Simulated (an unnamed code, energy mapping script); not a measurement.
## Spin model of NaFeO2 in the alpha-NaFeO2 structure from collinear orders

Wanted: the magnetic order of NaFeO2 in the alpha-NaFeO2 structure, its couplings and an estimate of its ordering temperature, by PBE+U (4.5 eV).

Program: the unnamed code. Level of theory: PBE with U = 4.5 eV on Fe d, ortho-atomic projectors; plane waves, U on orthogonalised atomic orbitals unless named otherwise, collinear spin, no spin–orbit coupling. Results are calculated unless marked as measured.

### 1. Starting point

Symmetry: R-3m, No. 166, trigonal system. Conventional cell: a = 3.053 Å, b = 3.053 Å, c = 16.110 Å, α = 90.00°, β = 90.00°, γ = 120.00°. Nearest to Na lie 6 O at 2.37 Å. Nearest to Fe lie 6 O at 2.08 Å. Nearest to O lie 3 Fe at 2.08 Å and 3 Na at 2.37 Å. alpha-NaFeO2 prototype, lattice guessed from radii. Farther neighbours and most contacts between anions are not listed.

Structure file:

```cif
data_structure
_symmetry_space_group_name_H-M 'P 1'
_symmetry_Int_Tables_number 1
_cell_length_a 5.6518
_cell_length_b 5.6518
_cell_length_c 5.6518
_cell_angle_alpha 31.339
_cell_angle_beta 31.339
_cell_angle_gamma 31.339
_cell_volume 43.35
loop_
_atom_site_label
_atom_site_type_symbol
_atom_site_fract_x
_atom_site_fract_y
_atom_site_fract_z
_atom_site_occupancy
Na1 Na 0.00000 0.00000 0.00000 1
Fe2 Fe 0.50000 0.50000 0.50000 1
O3 O 0.23502 0.23502 0.23502 1
O4 O 0.76498 0.76498 0.76498 1
```

This cell was built for the study (alpha-NaFeO2 prototype, lattice guessed from radii), not taken from an experiment; the compound need not form in this structure.

The cell was relaxed beforehand in the unnamed code under PBE with U = 4.5 eV on Fe d, ortho-atomic projectors, D3(BJ) dispersion, from parallel moments.

The U corrects the self-interaction that lets semilocal functionals spread d and f electrons too far. Its value here is typed, not computed.

### 2. Parallel start in cell A (8 atoms)

The parallel order is the zero of energy for this cell and mesh.

The input, input.yaml:

```yaml
crystal:
  lattice:
    - [-1.52650562, 2.643985292, 8.332e-06]
    - [-4.57951686, -2.643985292, -8.332e-06]
    - [1.52650562, 0.88131151, 5.369932749]
  atoms:
    - { symbol: Na, position: [0.5, 0.5, 0.0] }
    - { symbol: Na, position: [0.0, 0.0, 0.0] }
    - { symbol: Fe, position: [0.5, 0.0, 0.5], spin: 4.0 }
    - { symbol: Fe, position: [0.0, 0.5, 0.5], spin: 4.0 }
    - { symbol: O, position: [0.5, 0.735022839, 0.705068517] }
    - { symbol: O, position: [0.0, 0.235022839, 0.705068517] }
    - { symbol: O, position: [0.5, 0.264977161, 0.294931483] }
    - { symbol: O, position: [0.0, 0.764977161, 0.294931483] }
magnetization:
  spin_polarized: true
kpoints:
  mp_grid: { grid: [8, 5, 5] }
hamiltonian:
  xc: pbe
  hubbard:
    sites: [{ species: Fe, l: d, u_eff: 4.5 }]
    projectors: ortho-atomic
scf:
  occupations: { method: fermi_dirac, width: 0.05 }
  max_iter: 6
output:
  eigenvalues: true
```

Command:

```sh
$ dft run input.yaml --threads 4 --pin off --max-ram 8192MiB --backend cpu --events-out ev --progress --plain --runs-dir out
```

Numbers of over 12 decimals in the logs are rounded to 6 here.

Log:

```text
Engine: dft, aarch64-unknown-linux-gnu
Pseudopotentials: kind: paw
Pseudopotential: Na, paw, valence charge 9, recommended cutoff 420 eV (normal), Na.paw
Pseudopotential: Fe, paw, valence charge 16, recommended cutoff 420 eV (normal), Fe.paw
Pseudopotential: O, paw, valence charge 6, recommended cutoff 420 eV (normal), O.paw
Functional definition: PBE
  parameter kappa = 0.804
  parameter beta = 0.066725
  exchange = pbe_x(kappa = kappa, mu = beta*pi^2/3)
  correlation = pbe_c(beta = beta)
Crystal: 8 atoms, lattice volume = 86.693 Å³
Basis set: ecut = 420 eV, 1679 PW (Γ)
Bands: 50, of which v1, the nominal top of the filled ones, is band 37 counted from 1 (36 counted from 0)
Symmetry: 8 space group operations
Space group: R-3m (ITA 166), of the structure as read, at distance tolerance 4.4e-5 Å
Magnetic group: BNS 166.97 (UNI 1327), of the structure as read, at distance tolerance 4.4e-5 Å
k-points: 65 of 200
Non-local potential: Na, projectors of the file, l = 0: 3, l = 1: 2, l = 2: 1
Non-local potential: Fe, projectors of the file, l = 0: 3, l = 1: 2, l = 2: 3, l = 3: 1
Non-local potential: O, projectors of the file, l = 0: 2, l = 1: 2, l = 2: 1
PAW form: soft (Blöchl's): semilocal exchange-correlation on the pseudo side does not see the compensation charge
PAW one-centre angular grid: Na, 110 points (default); XC on 64 Gauss nodes
PAW one-centre angular grid: Fe, 590 points (default); XC on 64 Gauss nodes
PAW one-centre angular grid: O, 110 points (default); XC on 64 Gauss nodes
Initial density: superposition of atomic densities (chi_scale 0.1, normalization cell, long waves kept (reshape's long-wave potential 0.11 eV rms))
Starting moments: Σ|m| = 8 μB on 2 of 8 sites
Initial wavefunctions: pseudopotential atomic-orbital guess
Functional: x = pbe(κ = 0.804, μ = 0.219515), c = pbe(β = 0.066725)
SCF iter   1: F=—  HF=-14201.255609 eV  |F-HF|=—  |Δ(HF+E_count)|=         —  Δρ=6.66e-2 (↑6.66e-2 ↓5.71e-2)  dr2=4.49e0  dr2_m=1.77e0  M=9.959 μB ∫|m|=9.959 μB  β_m=1.00  ethr=3.10e-3  ⟨swp⟩=5.8  Hψ=21972  notcnv=0  defer=7
preconditioner: auto → Kerker (q_TF=auto, 2.657 Å⁻¹)  [metal: Δε(μ)=0.091 eV  Ē_g=17.048 eV  σ=0.050 eV  W_gap=0.43  n_scr=30 (ndim 8)  ℏωp=29.3 eV  f_vac=0.000  D(μ)=0.73/eV (n_scr^D=2)]
spin=Collinear: Kerker preconditioning applied to the charge; magnetization (m = ρ↑ − ρ↓) channel mixes plain (no charge-response kernel on spin).
SCF iter   2: F=—  HF=-14200.733820 eV  |F-HF|=—  |Δ(HF+E_count)|=   5.22e-1  Δρ=2.67e-2 (↑2.59e-2 ↓2.67e-2)  dr2=2.86e0  dr2_m=7.25e-2  M=10.000 μB ∫|m|=10.000 μB  β_m=1.00  ethr=3.10e-3  ⟨swp⟩=3.0  Hψ=13059  notcnv=0  defer=658
preconditioner: auto → Resta (q_TF=auto, 2.657 Å⁻¹)  ε∞=3.9  [insulator: Δε(μ)=1.024 eV  Ē_g=17.071 eV  σ=0.050 eV  W_gap=1.00  n_scr=30 (ndim 8)  ℏωp=29.3 eV  f_vac=0.000  D(μ)=0.00/eV (n_scr^D=0)  ε∞_Penn≈3.9]
spin=Collinear: Resta preconditioning applied to the charge; magnetization (m = ρ↑ − ρ↓) channel mixes plain (no charge-response kernel on spin).
SCF iter   3: F=—  HF=-14200.741480 eV  |F-HF|=—  |Δ(HF+E_count)|=   7.66e-3  Δρ=1.55e-2 (↑1.54e-2 ↓1.55e-2)  dr2=1.28e0  dr2_m=2.11e-3  M=10.000 μB ∫|m|=10.000 μB  β_m=0.30  ethr=3.10e-3  ⟨swp⟩=2.5  Hψ=8268  notcnv=0  defer=658
SCF iter   4: F=—  HF=-14200.797719 eV  |F-HF|=—  |Δ(HF+E_count)|=   5.62e-2  Δρ=9.16e-3 (↑6.51e-3 ↓9.16e-3)  dr2=7.72e-2  dr2_m=1.65e-2  M=10.000 μB ∫|m|=10.001 μB  β_m=0.30  ethr=1.72e-3  ⟨swp⟩=7.5  Hψ=46080  notcnv=0
SCF iter   5: F=—  HF=-14200.954456 eV  |F-HF|=—  |Δ(HF+E_count)|=   1.57e-1  Δρ=5.23e-3 (↑5.23e-3 ↓2.35e-3)  dr2=2.49e-2  dr2_m=5.98e-3  M=10.000 μB ∫|m|=10.001 μB  β_m=1.00  ethr=1.04e-4  ⟨swp⟩=5.3  Hψ=39923  notcnv=0
SCF iter   6: F=—  HF=-14201.054989 eV  |F-HF|=—  |Δ(HF+E_count)|=   1.01e-1  Δρ=2.02e-3 (↑2.02e-3 ↓1.80e-3)  dr2=4.98e-3  dr2_m=1.58e-3  M=10.000 μB ∫|m|=10.001 μB  β_m=0.30  ethr=3.36e-5  ⟨swp⟩=5.3  Hψ=34880  notcnv=0
Occupation matrices written to <dir>
Error: did not converge after 6 iterations: onsite_residual = 7.65e-2 (threshold 1.00e-7), under the density mixer `msr1`, which `scf.mixing.algorithm: auto` chose by the deck's other keys (type `scf.mixing.algorithm: msr1` to keep it); raise `scf.max_iter`, which need not help a stalled SCF, or adjust the mixing (`scf.mixing`) or, under a smearing, its width (`scf.occupations.width`, in either direction: another width is another result); this SCF holds its density and magnetisation to the symmetry operations that it keeps, and cannot end on a state that breaks one of them: if the state sought breaks one, re-run with `crystal.symmetry.detect: [rest of the remark cut]
```

The job ended after 11 s (4 threads of Arm Neoverse V1, shared host; peak memory 0.71 GiB).

The column dr2 measures how far the density is from self-consistency, as an energy; F and HF (Harris–Foulkes) agree once it is small.

No converged result was reached; the numbers in the log don't describe the system.

The program's message: “Error: did not converge after 6 iterations: onsite_residual = 7.65e-2 (threshold 1.00e-7), under the density mixer `msr1`, which `scf.mixing.algorithm: auto` chose by the deck's other keys (type `scf. …”

The fault put into the input: too few SCF iterations.

### 3. Run 2 (parallel; cell B, 12 atoms)

A new cell needs its own zero of energy.

The input, input.yaml:

```yaml
crystal:
  lattice:
    - [-4.57951686, -2.643985292, -8.332e-06]
    - [-4.57951686, 2.643985292, 8.332e-06]
    - [-1.52650562, -0.88131151, -5.369932749]
  atoms:
    - { symbol: Na, position: [0.666666667, 0.666666667, 0.0] }
    - { symbol: Na, position: [0.333333333, 0.333333333, 0.0] }
    - { symbol: Na, position: [0.0, 0.0, 0.0] }
    - { symbol: Fe, position: [0.166666667, 0.666666667, 0.5], spin: 4.0 }
    - { symbol: Fe, position: [0.833333333, 0.333333333, 0.5], spin: 4.0 }
    - { symbol: Fe, position: [0.5, 0.0, 0.5], spin: 4.0 }
    - { symbol: O, position: [0.901689506, 0.666666667, 0.294931483] }
    - { symbol: O, position: [0.568356172, 0.333333333, 0.294931483] }
    - { symbol: O, position: [0.235022839, 0.0, 0.294931483] }
    - { symbol: O, position: [0.431643828, 0.666666667, 0.705068517] }
    - { symbol: O, position: [0.098310494, 0.333333333, 0.705068517] }
    - { symbol: O, position: [0.764977161, 0.0, 0.705068517] }
magnetization:
  spin_polarized: true
kpoints:
  mp_grid: { grid: [6, 6, 5] }
hamiltonian:
  xc: pbe
  hubbard:
    sites: [{ species: Fe, l: d, u_eff: 4.5 }]
    projectors: ortho-atomic
scf:
  occupations: { method: fermi_dirac, width: 0.05 }
  max_iter: 6
output:
  eigenvalues: true
```

Log:

```text
[... 10 set-up lines as in the run before ...]
Crystal: 12 atoms, lattice volume = 130.040 Å³
Basis set: ecut = 420 eV, 2537 PW (Γ)
Bands: 74, of which v1, the nominal top of the filled ones, is band 56 counted from 1 (55 counted from 0)
Symmetry: 12 space group operations
Space group: R-3m (ITA 166), of the structure as read, at distance tolerance 5.1e-5 Å
Magnetic group: BNS 166.97 (UNI 1327), of the structure as read, at distance tolerance 5.1e-5 Å
k-points: 55 of 180
[... 8 set-up lines as in the run before ...]
Starting moments: Σ|m| = 12 μB on 3 of 12 sites
[... 2 set-up lines as in the run before ...]
SCF iter   1: F=—  HF=-21301.883233 eV  |F-HF|=—  |Δ(HF+E_count)|=         —  Δρ=6.66e-2 (↑6.66e-2 ↓5.71e-2)  dr2=6.74e0  dr2_m=2.67e0  M=14.944 μB ∫|m|=14.944 μB  β_m=1.00  ethr=3.10e-3  ⟨swp⟩=5.9  Hψ=27483  notcnv=0  defer=37
preconditioner: auto → Kerker (q_TF=auto, 2.657 Å⁻¹)  [metal: Δε(μ)=0.091 eV  Ē_g=16.726 eV  σ=0.050 eV  W_gap=0.43  n_scr=38 (ndim 8)  ℏωp=29.3 eV  f_vac=0.000  D(μ)=1.00/eV (n_scr^D=2)]
spin=Collinear: Kerker preconditioning applied to the charge; magnetization (m = ρ↑ − ρ↓) channel mixes plain (no charge-response kernel on spin).
SCF iter   2: F=—  HF=-21301.099201 eV  |F-HF|=—  |Δ(HF+E_count)|=   7.84e-1  Δρ=2.67e-2 (↑2.59e-2 ↓2.67e-2)  dr2=4.29e0  dr2_m=1.07e-1  M=15.000 μB ∫|m|=15.000 μB  β_m=1.00  ethr=3.10e-3  ⟨swp⟩=3.0  Hψ=16371  notcnv=0  defer=835
preconditioner: auto → Resta (q_TF=auto, 2.657 Å⁻¹)  ε∞=4.1  [insulator: Δε(μ)=1.025 eV  Ē_g=16.763 eV  σ=0.050 eV  W_gap=1.00  n_scr=38 (ndim 8)  ℏωp=29.3 eV  f_vac=0.000  D(μ)=0.00/eV (n_scr^D=0)  ε∞_Penn≈4.1]
spin=Collinear: Resta preconditioning applied to the charge; magnetization (m = ρ↑ − ρ↓) channel mixes plain (no charge-response kernel on spin).
SCF iter   3: F=—  HF=-21301.118438 eV  |F-HF|=—  |Δ(HF+E_count)|=   1.92e-2  Δρ=1.55e-2 (↑1.54e-2 ↓1.55e-2)  dr2=1.93e0  dr2_m=3.00e-3  M=15.000 μB ∫|m|=15.001 μB  β_m=0.30  ethr=3.10e-3  ⟨swp⟩=2.5  Hψ=10426  notcnv=0  defer=835
SCF iter   4: F=—  HF=-21301.197255 eV  |F-HF|=—  |Δ(HF+E_count)|=   7.88e-2  Δρ=9.15e-3 (↑6.53e-3 ↓9.15e-3)  dr2=1.17e-1  dr2_m=2.44e-2  M=15.000 μB ∫|m|=15.001 μB  β_m=0.30  ethr=1.74e-3  ⟨swp⟩=7.6  Hψ=58500  notcnv=0
SCF iter   5: F=—  HF=-21301.431292 eV  |F-HF|=—  |Δ(HF+E_count)|=   2.34e-1  Δρ=5.18e-3 (↑5.18e-3 ↓2.38e-3)  dr2=3.67e-2  dr2_m=9.08e-3  M=15.000 μB ∫|m|=15.001 μB  β_m=1.00  ethr=1.05e-4  ⟨swp⟩=5.5  Hψ=50044  notcnv=0
SCF iter   6: F=—  HF=-21301.582301 eV  |F-HF|=—  |Δ(HF+E_count)|=   1.51e-1  Δρ=2.01e-3 (↑2.01e-3 ↓1.82e-3)  dr2=7.60e-3  dr2_m=2.36e-3  M=15.000 μB ∫|m|=15.002 μB  β_m=0.30  ethr=3.31e-5  ⟨swp⟩=5.5  Hψ=44376  notcnv=0
Occupation matrices written to <dir>
Error: did not converge after 6 iterations: onsite_residual = 1.15e-1 (threshold 1.00e-7), under the density mixer `msr1`, which `scf.mixing.algorithm: auto` chose by the deck's other keys (type `scf.mixing.algorithm: msr1` to keep it); raise `scf.max_iter`, which need not help a stalled SCF, or adjust the mixing (`scf.mixing`) or, under a smearing, its width (`scf.occupations.width`, in either direction: another width is another result); this SCF holds its density and magnetisation to the symmetry operations that it keeps, and cannot end on a state that breaks one of them: if the state sought breaks one, re-run with `crystal.symmetry.detect: [rest of the remark cut]
```

The job ended after 23 s (4 threads; peak memory 1.1 GiB).

No converged result was reached; the numbers in the log don't describe the system.

The program's message: “Error: did not converge after 6 iterations: onsite_residual = 1.15e-1 (threshold 1.00e-7), under the density mixer `msr1`, which `scf.mixing.algorithm: auto` chose by the deck's other keys (type `scf. …”

The fault put into the input: too few SCF iterations.

### 4. Run 3 (parallel; cell C, 8 atoms)

A new cell needs its own zero of energy.

input.yaml, the sections that differ from step 3:

```yaml
crystal:
  lattice:
    - [1.52650562, -2.643985292, -8.332e-06]
    - [3.05301124, 0.0, 0.0]
    - [1.52650562, -0.881362272, 10.739857166]
  atoms:
    - { symbol: Na, position: [0.0, 0.0, 0.0] }
    - { symbol: Na, position: [0.5, 0.5, 0.5] }
    - { symbol: Fe, position: [0.75, 0.75, 0.75], spin: 4.0 }
    - { symbol: Fe, position: [0.25, 0.25, 0.25], spin: 4.0 }
    - { symbol: O, position: [0.88248858, 0.88248858, 0.352534259] }
    - { symbol: O, position: [0.38248858, 0.38248858, 0.852534258] }
    - { symbol: O, position: [0.61751142, 0.61751142, 0.147465742] }
    - { symbol: O, position: [0.117511419, 0.117511419, 0.647465742] }
kpoints:
  mp_grid: { grid: [10, 10, 10] }
# magnetization, hamiltonian, scf, output: as in step 3
```

Log:

```text
Warning: the atoms were moved onto the symmetric positions of the space group found under crystal.symmetry.tolerance 1.0e-5 (fractional; no operation is sought that the atoms, as they stand in a round, miss by more than twice it, and no atom is moved by as much as it), and the run uses the moved positions. Before a round's move an operation carried an atom to 1.14e-8 Å from where it should land, the largest such dist [...]
[... 2 set-up lines as in the run before ...]
[...]
Occupation matrices written to <dir>
Error: did not converge after 6 iterations: onsite_residual = 7.65e-2 (threshold 1.00e-7), under the density mixer `msr1`, which `scf.mixing.algorithm: auto` chose by the deck's other keys (type `scf.mixing.algorithm: msr1` to keep it); raise `scf.max_iter`, which need not help a stalled SCF, or adjust the mixing (`scf.mixing`) or, under a smearing, its width (`scf.occupations.width`, in either direction: another width is another result); this SCF holds its density and magnetisation to the symmetry operations that it keeps, and cannot end on a state that breaks one of them: if the state sought breaks one, re-run with `crystal.symmetry.detect: [rest of the remark cut]
```

Wall time 18 s (4 threads); peak memory 1 GiB.

The run stopped without converging, so none of its numbers is a property of the system.

The program's message: “Error: did not converge after 6 iterations: onsite_residual = 7.65e-2 (threshold 1.00e-7), under the density mixer `msr1`, which `scf.mixing.algorithm: auto` chose by the deck's other keys (type `scf. …”

The fault put into the input: too few SCF iterations.

### 5. Parallel start in cell D (8 atoms)

The parallel order again, as the reference for this cell.

input.yaml, the sections that differ from step 4:

```yaml
crystal:
  lattice:
    - [-3.05301124, 0.0, 0.0]
    - [0.0, 5.287970584, 1.6664e-05]
    - [1.52650562, -0.88131151, -5.369932749]
  atoms:
    - { symbol: Na, position: [0.0, 0.0, 0.0] }
    - { symbol: Na, position: [0.5, 0.5, 0.0] }
    - { symbol: Fe, position: [0.25, 0.75, 0.5], spin: 4.0 }
    - { symbol: Fe, position: [0.75, 0.25, 0.5], spin: 4.0 }
    - { symbol: O, position: [0.647465741, 0.88248858, 0.294931483] }
    - { symbol: O, position: [0.147465742, 0.38248858, 0.294931483] }
    - { symbol: O, position: [0.852534258, 0.61751142, 0.705068517] }
    - { symbol: O, position: [0.352534258, 0.117511419, 0.705068517] }
kpoints:
  mp_grid: { grid: [9, 5, 9] }
# magnetization, hamiltonian, scf, output: as in step 4
```

Log:

```text
[... 10 set-up lines as in the run before ...]
Crystal: 8 atoms, lattice volume = 86.693 Å³
[...]
Occupation matrices written to <dir>
Error: did not converge after 6 iterations: onsite_residual = 7.65e-2 (threshold 1.00e-7), under the density mixer `msr1`, which `scf.mixing.algorithm: auto` chose by the deck's other keys (type `scf.mixing.algorithm: msr1` to keep it); raise `scf.max_iter`, which need not help a stalled SCF, or adjust the mixing (`scf.mixing`) or, under a smearing, its width (`scf.occupations.width`, in either direction: another width is another result); this SCF holds its density and magnetisation to the symmetry operations that it keeps, and cannot end on a state that breaks one of them: if the state sought breaks one, re-run with `crystal.symmetry.detect: [rest of the remark cut]
```

It took 18 s on 4 threads; peak memory 0.99 GiB.

The run stopped without converging, so none of its numbers is a property of the system.

The program's message: “Error: did not converge after 6 iterations: onsite_residual = 7.65e-2 (threshold 1.00e-7), under the density mixer `msr1`, which `scf.mixing.algorithm: auto` chose by the deck's other keys (type `scf. …”

The fault put into the input: too few SCF iterations.

### 6. Parallel start in cell E (12 atoms)

A new cell needs its own zero of energy.

input.yaml, the sections that differ from step 5:

```yaml
crystal:
  lattice:
    - [1.52650562, -2.643985292, -8.332e-06]
    - [-1.52650562, -0.88131151, -5.369932749]
    - [6.10602248, 5.287970584, 1.6664e-05]
  atoms:
    - { symbol: Na, position: [0.0, 0.0, 0.0] }
    - { symbol: Na, position: [0.666666667, 0.0, 0.333333333] }
    - { symbol: Na, position: [0.333333333, 0.0, 0.666666667] }
    - { symbol: Fe, position: [0.833333333, 0.5, 0.666666667], spin: 4.0 }
    - { symbol: Fe, position: [0.5, 0.5, 0.0], spin: 4.0 }
    - { symbol: Fe, position: [0.166666667, 0.5, 0.333333333], spin: 4.0 }
    - { symbol: O, position: [0.921659054, 0.294931483, 0.843318107] }
    - { symbol: O, position: [0.58832572, 0.294931483, 0.176651441] }
    - { symbol: O, position: [0.254992387, 0.294931483, 0.509984774] }
    - { symbol: O, position: [0.745007613, 0.705068517, 0.490015226] }
    - { symbol: O, position: [0.41167428, 0.705068517, 0.823348559] }
    - { symbol: O, position: [0.078340946, 0.705068517, 0.156681893] }
# magnetization, kpoints, hamiltonian, scf, output: as in step 5
```

Log:

```text
[... 10 set-up lines as in the run before ...]
Crystal: 12 atoms, lattice volume = 130.040 Å³
[...]
Occupation matrices written to <dir>
Error: did not converge after 6 iterations: onsite_residual = 1.15e-1 (threshold 1.00e-7), under the density mixer `msr1`, which `scf.mixing.algorithm: auto` chose by the deck's other keys (type `scf.mixing.algorithm: msr1` to keep it); raise `scf.max_iter`, which need not help a stalled SCF, or adjust the mixing (`scf.mixing`) or, under a smearing, its width (`scf.occupations.width`, in either direction: another width is another result); this SCF holds its density and magnetisation to the symmetry operations that it keeps, and cannot end on a state that breaks one of them: if the state sought breaks one, re-run with `crystal.symmetry.detect: [rest of the remark cut]
```

Elapsed: 50 s, on 4 threads; peak memory 1.8 GiB.

The run stopped without converging, so none of its numbers is a property of the system.

The program's message: “Error: did not converge after 6 iterations: onsite_residual = 1.15e-1 (threshold 1.00e-7), under the density mixer `msr1`, which `scf.mixing.algorithm: auto` chose by the deck's other keys (type `scf. …”

The fault put into the input: too few SCF iterations.

### 7. The fit

Each energy difference is a sum of couplings weighted by the pairs that the order reverses. A few near shells are fitted to the differences by least squares. Energies are those extrapolated to zero occupation width, not the free energies F.

No pair of orders in one cell converged with its signs kept, so no coupling can be fitted.

### 8. What came out

```yaml
couplings: not obtained
```

The runs did not converge or finish, so there are no energies to compare. The fault in the inputs: too few SCF iterations.

1 further run of the session is left out of this account and of its counts and ranges: runs hit by known faults of a program or its files, repeats, responses too ill-conditioned to give a U, cells squeezed past sense, harmless faults, or fits whose shells could not be counted again from the structure.

[Logs and program files are shortened in this print: banners, set-up blocks, solver, clock and traceback lines can be left out without a mark of their own.]

[Logs are printed without paths, hosts, clocks, repeated set-up lines and the standing remarks that a program may print on its own settings, such as how far it seeks lower states.]

[Hosts, paths, dates, database ids (printed as entryN), source tags and the programs' standing remarks are cut or masked in the printed files.]

[Where a cell is said to come from a database of computed structures, the database is the Materials Project.]
